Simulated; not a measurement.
# Dielectric response of BaF2 (110) films, part 2 of 3

Aim: the electronic and static ε of fluorite BaF2 (110) from films of several thicknesses in a field.

Plane-wave DFT, PBE, built-in PAW (set soft_1); PAW set soft_1 (the session's first sound run).

So far. Step 11 (Single point, 18 atoms, units 6, field -0.05 V/Å): The dipole is -0.0590 e·Å, and the gap on the mesh 5.300 eV.

**12. Response with the atoms held, 18 atoms, units 6**

This step: plane-wave DFT, PBE, built-in PAW (set soft_1); response to a field along the normal, atoms held; PAW set soft_1.

Local field over the applied field, running mean. From the potentials at -0.05 and 0.05 V/Å; running mean over 2.192 Å, taken twice. Local field over applied field against z:

z (Å), local field over applied field and a bar from the least value:
```
      4.5      0.999 ##############################
      5.0      0.998 ##############################
      5.5      0.992 ##############################
      6.0      0.977 #############################
      6.5      0.940 ###########################
      7.0      0.871 ########################
      7.5      0.772 ###################
      8.0      0.657 #############
      8.5      0.548 #######
      9.0      0.465 ###
      9.5      0.416 #
     10.0      0.399 
     10.5      0.401 
     11.0      0.411 #
     11.5      0.423 #
     12.0      0.431 ##
     12.5      0.433 ##
     13.0      0.431 ##
     13.5      0.426 #
     14.0      0.423 #
     14.5      0.421 #
     15.0      0.423 #
     15.5      0.427 #
     16.0      0.431 ##
     16.5      0.433 ##
     17.0      0.431 ##
     17.5      0.422 #
     18.0      0.410 #
     18.5      0.401 
     19.0      0.400 
     19.5      0.419 #
     20.0      0.471 ####
     20.5      0.556 ########
     21.0      0.666 #############
     21.5      0.781 ###################
     22.0      0.878 ########################
     22.5      0.943 ###########################
     23.0      0.979 #############################
     23.5      0.993 ##############################
     24.0      0.998 ##############################
     24.5      0.999 ##############################
```

The induced dipole is that of a conductor 7.85 Å thick.

**13. Relaxation, 27 atoms, units 9**

This step: plane-wave DFT, PBE, built-in PAW (set soft_1); PAW set soft_1.

System of this step: BaF2 (110), 9 units. The cell holds 27 atoms: 9 Ba and 18 F. Cell: a = 4.384 Å, b = 6.200 Å, c = 35.536 Å, α = 90.0°, β = 90.0°, γ = 90.0°. It derives from BaF2 (fluorite BaF2). Vacuum lies along c.

Contents of input.yaml:

```yaml
crystal:
  lattice:
    - [4.38406204, 0.0, 0.0]
    - [0.0, 6.2, 0.0]
    - [0.0, 0.0, 35.5362481734]
  atoms:
    - { symbol: Ba, position: [0.5, 0.5, 0.2532625266] }
    - { symbol: F, position: [0.0, 0.75, 0.2532625266] }
    - { symbol: F, position: [0.0, 0.25, 0.2532625266] }
    - { symbol: Ba, position: [0.0, 0.0, 0.314946895] }
    - { symbol: F, position: [0.5, 0.25, 0.314946895] }
    - { symbol: F, position: [0.5, 0.75, 0.314946895] }
    - { symbol: Ba, position: [0.5, 0.5, 0.3766312633] }
    - { symbol: F, position: [0.0, 0.75, 0.3766312633] }
[... 15 atom lines left out ...]
    - { symbol: F, position: [0.5, 0.75, 0.685053105] }
    - { symbol: Ba, position: [0.5, 0.5, 0.7467374734] }
    - { symbol: F, position: [0.0, 0.75, 0.7467374734] }
    - { symbol: F, position: [0.0, 0.25, 0.7467374734] }
kpoints:
  mp_grid: { grid: [6, 4, 1] }
hamiltonian:
  xc: pbe
  pseudopotentials: { kind: paw, paw: { folder: soft_1 } }
scf:
  occupations: { method: fixed }
  convergence: { dr2_threshold: 1.0e-09 }
efield:
  axis: 3
  dipole_correction: true
  ramp_position: 0.97
  ramp_width: 0.06
relax:
  f_tol: 0.003
  max_steps: 100
output:
  eigenvalues: true
  dos: { projected: true, e_range: [-7, 7] }
  write_potential: true
  write_density: true
  volumetric_format: npy
checkpoint:
  write: rel9.run
  compress: false
  write_wavefunctions: false
```

Run with:

```
> dft run input.yaml --threads 4 --pin off --max-ram 8192MiB --backend cpu --events-out ev --progress --plain --runs-dir out
```

Run time: 9.5 min. Hardware: 4 threads of Arm Neoverse V1, shared host; peak memory 3.1 GiB; 38 min of CPU time.

Relaxation path:

```
step  energy less that of the first step (eV)  largest force component (eV/Å)
   1                                   0.0000                          0.6407
   2                                   0.0154                          0.9938
   3                                  -0.2210                          0.2022
   4                                  -0.2187                          0.2875
   5                                  -0.2326                          0.0211
   6                                  -0.2353                          0.0094
   7                                  -0.2354                          0.0043
   8                                  -0.2354                          0.0010
```

Relaxation steps 2, 4 were tried and not accepted.

The run keeps the 4 symmetry operations that it works with, so distortions that break them were not tested.

The atoms that moved most (Å):

```
atom     dx      dy      dz  length
Ba22  0.000   0.000   0.168   0.168
 Ba4  0.000   0.000  -0.168   0.168
 F26  0.000  -0.099   0.057   0.114
 F27  0.000   0.099   0.057   0.114
  F2  0.000  -0.099  -0.057   0.114
  F3  0.000   0.099  -0.057   0.114
 F24  0.000  -0.017   0.084   0.086
 F23  0.000   0.017   0.084   0.086
```

Running mean over 2.192 Å of the planar mean; the ramp of the sawtooth is left out. The electron's electrostatic potential energy less the highest filled level by z:

| z (Å) | electron's electrostatic potential energy less the highest filled level (eV) |
| --- | --- |
| 4 | 6.38 |
| 5 | 6.38 |
| 6 | 6.37 |
| 7 | 6.15 |
| 8 | 2.86 |
| 9 | 0.0967 |
| 10 | -0.860 |
| 11 | -0.339 |
| 12 | 0.282 |
| 13 | 0.0833 |
| 14 | -0.0949 |
| 15 | -0.156 |
| 16 | -0.0761 |
| 17 | 0.0216 |
| 18 | -0.0631 |
| 19 | 0.0382 |
| 20 | -0.148 |
| 21 | -0.0952 |
| 22 | -0.0715 |
| 23 | 0.279 |
| 24 | 0.0237 |
| 25 | -0.694 |
| 26 | -0.543 |
| 27 | 0.866 |
| 28 | 5.02 |
| 29 | 6.33 |
| 30 | 6.37 |
| 31 | 6.38 |
| 32 | 6.38 |

The relaxation took 8 steps and lowered the energy by 0.24 eV; the largest force on the free atoms ends at 0.0010 eV/Å.

The gap is 5.59 eV, with the valence edge 6.38 eV and the conduction edge 0.79 eV under the upper vacuum level.

**14. Single point, 27 atoms, units 9, field 0.05 V/Å**

Contents of input.yaml:

```yaml
crystal:
  lattice:
    - [4.38406204, 0.0, 0.0]
    - [0.0, 6.2, 0.0]
    - [0.0, 0.0, 35.5362481734]
  atoms:
    - { symbol: Ba, position: [0.5, 0.5, 0.2541045551] }
    - { symbol: F, position: [0.0, 0.7340388759, 0.2516667116] }
    - { symbol: F, position: [0.0, 0.2659611241, 0.2516667116] }
    - { symbol: Ba, position: [0.0, 0.0, 0.3102303282] }
    - { symbol: F, position: [0.5, 0.2527792108, 0.3125712697] }
    - { symbol: F, position: [0.5, 0.7472207892, 0.3125712697] }
    - { symbol: Ba, position: [0.5, 0.5, 0.3756353904] }
    - { symbol: F, position: [0.0, 0.7513482575, 0.3746175884] }
[... 15 atom lines left out ...]
    - { symbol: F, position: [0.5, 0.7472207886, 0.6874287306] }
    - { symbol: Ba, position: [0.5, 0.5, 0.7458954455] }
    - { symbol: F, position: [0.0, 0.7340388764, 0.7483332887] }
    - { symbol: F, position: [0.0, 0.2659611236, 0.7483332887] }
kpoints:
  mp_grid: { grid: [6, 4, 1] }
hamiltonian:
  xc: pbe
  pseudopotentials: { kind: paw, paw: { folder: soft_1 } }
scf:
  occupations: { method: fixed }
  convergence: { dr2_threshold: 1.0e-10 }
efield:
  axis: 3
  dipole_correction: true
  ramp_position: 0.97
  ramp_width: 0.06
  amplitude: 0.05
output:
  write_potential: true
  write_density: true
  volumetric_format: npy
```

It took 91 s on 4 threads; peak memory 3.3 GiB.

The dipole is 0.0878 e·Å, and the gap on the mesh 5.142 eV.

**15. Single point, 27 atoms, units 9, field -0.05 V/Å**

input.yaml, as its differences from that of step 14:

```diff
@@ -46,3 +46,3 @@
   ramp_width: 0.06
-  amplitude: 0.05
+  amplitude: -0.05
 output:
```

Run time: 92 s. Hardware: 4 threads; peak memory 3.3 GiB.

The dipole is -0.0878 e·Å, and the gap on the mesh 5.142 eV.

**16. Response with the atoms held, 27 atoms, units 9**

This step: plane-wave DFT, PBE, built-in PAW (set soft_1); response to a field along the normal, atoms held; PAW set soft_1.

Local field over the applied field, running mean. From the potentials at -0.05 and 0.05 V/Å; running mean over 2.192 Å, taken twice. Table of local field over applied field by z:

| z (Å) | local field over applied field |
| --- | --- |
| 4 | 1.000 |
| 5 | 0.997 |
| 6 | 0.974 |
| 7 | 0.862 |
| 8 | 0.645 |
| 9 | 0.459 |
| 10 | 0.399 |
| 11 | 0.412 |
| 12 | 0.431 |
| 13 | 0.430 |
| 14 | 0.425 |
| 15 | 0.424 |
| 16 | 0.426 |
| 17 | 0.427 |
| 18 | 0.426 |
| 19 | 0.427 |
| 20 | 0.425 |
| 21 | 0.424 |
| 22 | 0.427 |
| 23 | 0.432 |
| 24 | 0.424 |
| 25 | 0.403 |
| 26 | 0.412 |
| 27 | 0.532 |
| 28 | 0.753 |
| 29 | 0.930 |
| 30 | 0.990 |
| 31 | 0.999 |

The induced dipole is that of a conductor 11.68 Å thick.

**17. Field on, atoms free, 27 atoms, units 9, field 0.05 V/Å**

This step: plane-wave DFT, PBE, built-in PAW (set soft_1); PAW set soft_1.

The same pair of relaxations in the field for this thickness.

input.yaml, as its differences from that of step 15:

```diff
@@ -46,3 +46,6 @@
   ramp_width: 0.06
-  amplitude: -0.05
+  amplitude: 0.05
+relax:
+  f_tol: 0.0006
+  max_steps: 70
 output:
```

It took 3.7 min on 4 threads; peak memory 2.9 GiB; 15 min of CPU time.

No atom moved by 0.005 Å in the relaxation.

The relaxation took 4 steps and lowered the energy by 0.0013 eV; the largest force on the free atoms ends at 3.9e-4 eV/Å.

The dipole is 0.138 e·Å, and the gap on the mesh 5.447 eV.

**18. Relaxing in the field, 27 atoms, units 9, field -0.05 V/Å**

input.yaml, as its differences from that of step 17:

```diff
@@ -46,3 +46,3 @@
   ramp_width: 0.06
-  amplitude: 0.05
+  amplitude: -0.05
 relax:
```

Run time: 3.8 min. Hardware: 4 threads; peak memory 2.9 GiB.

Hardly anything moved in the relaxation; the energy changed by under 0.2 meV an atom.

The relaxation took 4 steps and lowered the energy by 0.0013 eV; the largest force on the free atoms ends at 3.9e-4 eV/Å.

The dipole is -0.138 e·Å, and the gap on the mesh 5.447 eV.

**19. Response with the atoms relaxed, 27 atoms, units 9**

This step: plane-wave DFT, PBE, built-in PAW (set soft_1); response to a field along the normal, atoms relaxed; PAW set soft_1.

This step gave:

| Quantity | Value |
| --- | --- |
| equivalent conductor thickness p/(ε₀AE) | 18.41 Å |
| inner field over outer field | 0.1045 |
| local ε in the middle | 9.567 |

Local field over the applied field, running mean. From the potentials at -0.05 and 0.05 V/Å; running mean over 2.192 Å, taken twice. The local field over applied field by z:

```
z (Å)  local field over applied field
    4                           1.000
    5                           0.998
    6                           0.989
    7                           0.816
    8                           0.387
    9                          0.0473
   10                         -0.0162
   11                           0.104
   12                           0.209
   13                           0.116
   14                          0.0543
   15                           0.106
   16                           0.131
   17                           0.104
   18                           0.103
   19                           0.122
   20                           0.116
   21                          0.0859
   22                          0.0805
   23                           0.142
   24                           0.191
   25                          0.0711
   26                         -0.0718
   27                           0.173
   28                           0.626
   29                           0.919
   30                           0.994
   31                           0.999
```

The induced dipole is that of a conductor 18.41 Å thick.

**20. Electronic ε from the series**

This step: plane-wave DFT, PBE, built-in PAW (set soft_1); permittivity from the thickness series, atoms held; PAW set soft_1.

Each added layer adds t(1 − 1/ε) to the dipole term, so the slope against thickness gives ε without a choice of where the film ends.

Numbers from this step:

```
slope                : 0.5754
intercept of the fit : 1.530 Å
ε of the interior    : 2.355
```

Equivalent conductor thickness against distance between the outer atoms:

```csv
distance between the outer atoms (Å),equivalent conductor thickness (Å)
6.55,5.29
10.98,7.85
17.65,11.7
```

By hand, from the thinnest and the thickest film: slope = (11.683 − 5.293) / (17.650 − 6.546) = 0.575, so ε = 1/(1 − 0.575) = 2.36.

**21. Static ε from the series**

This step: plane-wave DFT, PBE, built-in PAW (set soft_1); permittivity from the thickness series, atoms relaxed; PAW set soft_1.

The same fit for the relaxed films. The nearer its slope lies to 1, the more ε hangs on small errors.

Numbers from this step:

* slope: 0.9023
* intercept of the fit: 2.482 Å
* ε of the interior: 10.24

Equivalent conductor thickness against distance between the outer atoms:

```
distance between the outer atoms (Å)  equivalent conductor thickness (Å)
                                6.55                                8.39
                               17.65                                18.4
```

By hand, from the thinnest and the thickest film: slope = (18.407 − 8.388) / (17.649 − 6.546) = 0.902, so ε = 1/(1 − 0.902) = 10.2. One nm of such a film has the capacitance of 3.9/10.2 = 0.38 nm of SiO₂ (its equivalent oxide thickness).

**22. The bulk crystal**

This step: plane-wave DFT, PBE, built-in PAW (set soft_1); PAW set soft_1.

System of this step: fluorite BaF2. The structure is cubic, space group Fm-3m (No. 225). The conventional cell has a = 6.200 Å, b = 6.200 Å, c = 6.200 Å, α = 90.00°, β = 90.00°, γ = 90.00°. Nearest to Ba lie 8 F at 2.68 Å. Nearest to F lie 4 Ba at 2.68 Å. Farther neighbours and most contacts between anions are not listed.

Band edges are better read in the bulk than in a thin slab, where confinement and surface states shift them. The bulk run gives them against its mean potential.

Contents of input.yaml:

```yaml
crystal:
  lattice:
    - [0.0, 3.1, 3.1]
    - [3.1, 0.0, 3.1]
    - [3.1, 3.1, 0.0]
  atoms:
    - { symbol: Ba, position: [0.0, 0.0, 0.0] }
    - { symbol: F, position: [0.25, 0.25, 0.25] }
    - { symbol: F, position: [0.75, 0.75, 0.75] }
kpoints:
  mp_grid: { grid: [8, 8, 8] }
  band_path: { path: [VBM, CBM], npoints: 1 }
hamiltonian:
  xc: pbe
  pseudopotentials: { kind: paw, paw: { folder: soft_1 } }
scf:
  occupations: { method: fixed }
  convergence: { dr2_threshold: 1.0e-09 }
output:
  eigenvalues: true
checkpoint:
  write: bulk.run
  compress: false
  write_wavefunctions: false
```

Elapsed: 1.5 s, on 4 threads; peak memory 0.31 GiB; 4.6 s of CPU time.

This step gave:

| Property | Result |
| --- | --- |
| gap on the k-mesh | 6.829 eV |
| gap along the path | 6.827 eV |
| smallest direct gap along the path | 6.926 eV |
| gap, the smaller of path and mesh | 6.827 eV |

The gap is 6.83 eV.

**23. Band edges against the vacuum, levels PBE**

This step: plane-wave DFT, PBE, built-in PAW (set soft_1); band edges against the vacuum, bulk levels by PBE; PAW set soft_1.

System of this step: BaF2 (110), 9 units. The cell holds 27 atoms: 9 Ba and 18 F. Cell: a = 4.384 Å, b = 6.200 Å, c = 35.536 Å, α = 90.0°, β = 90.0°, γ = 90.0°. It derives from BaF2 (fluorite BaF2). Vacuum lies along c.

The averaged potential in the middle of the thickest slab ties the bulk's levels to the vacuum level.

Contents of align.yaml:

```yaml
surface:
  bulk: { run: bulk.run }
  slab: { run: rel9.run, axis: 3 }
  face: plus
  period: 2.19203
```

Run with:

```
> dft align-bands align.yaml -- --threads 4 --pin off
```

It took 0.08 s on 4 threads.

Numbers from this step:

```
ionisation energy : 6.670 eV
electron affinity : -0.1574 eV
slab level shift  : 0.2931 eV
```

Check by hand: ionisation energy less affinity, 6.67 − (-0.16) = 6.83 eV, is the bulk gap at this level.

The program warns that the averaged potential varies by 0.12 eV in the slab's middle, which these edges carry as an error.

[end of part 2 of 3]

[Logs are printed without paths, hosts, clocks, repeated set-up lines and the standing remarks that a program may print on its own settings, such as how far it seeks lower states.]

[Hosts, paths, dates, database ids (printed as entryN), source tags and the programs' standing remarks are cut or masked in the printed files.]

[Maps of the electrostatic potential energy from the program leave out the sawtooth potential of an applied field or a dipole correction, so their vacuum need not be flat; planar profiles and work functions include it.]
